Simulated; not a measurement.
Entries from a set of simulations; values are calculated unless marked as measured.

## The H-SiC-F chair bilayer (AA) between two gates

The cell holds 8 atoms: 2 F, 2 C, 2 Si and 2 H. Cell: a = 3.107 Å, b = 3.107 Å, c = 48.108 Å, α = 90.0°, β = 90.0°, γ = 120.0°. Regions: layer 1: H-SiC-F chair, 4 atoms (1 F, 1 C, 1 Si and 1 H); layer 2: H-SiC-F chair, 4 atoms (1 F, 1 C, 1 Si and 1 H). Vacuum lies along c.

| Item | Value |
| --- | --- |
| method | plane-wave DFT, LDA, built-in PAW (and 1 further level or step) |
| program | unnamed code |
| settings of one run | cutoff 420 eV, 30×30×1 k-mesh, smearing width 0.02585 eV, 2 layers, stack H-SiC-F chair bilayer (AA), gates two, opposite, displacement field 0, PAW set soft 2, distance from the layer to a gate 6 Å |
| cost | 9 runs, 4.9 min in all on 4 threads of Intel Xeon Platinum 8375C at 2.90GHz (Ice Lake), shared host (the runs of this entry) |
| notes | The program’s warnings: xc potential rough in thin density. |
| gap with uncharged gates | 0.126 eV |
| electrostatic distance between the gates | 13.2 Å |
| geometric distance between the gates | 20.9 Å |
| gap at 3.62 V/nm | 0.765 eV |

The gap goes from 0.13 to 0.76 eV at 3.6 V/nm. The layers screen the field: the voltage is that of a vacuum gap 7.7 Å narrower than the real distance.

[Hosts, paths, dates, database ids (printed as entryN), source tags and the programs' standing remarks are cut or masked in the printed files.]

[Maps of the electrostatic potential energy from the program leave out the sawtooth potential of an applied field or a dipole correction, so their vacuum need not be flat; planar profiles and work functions include it.]
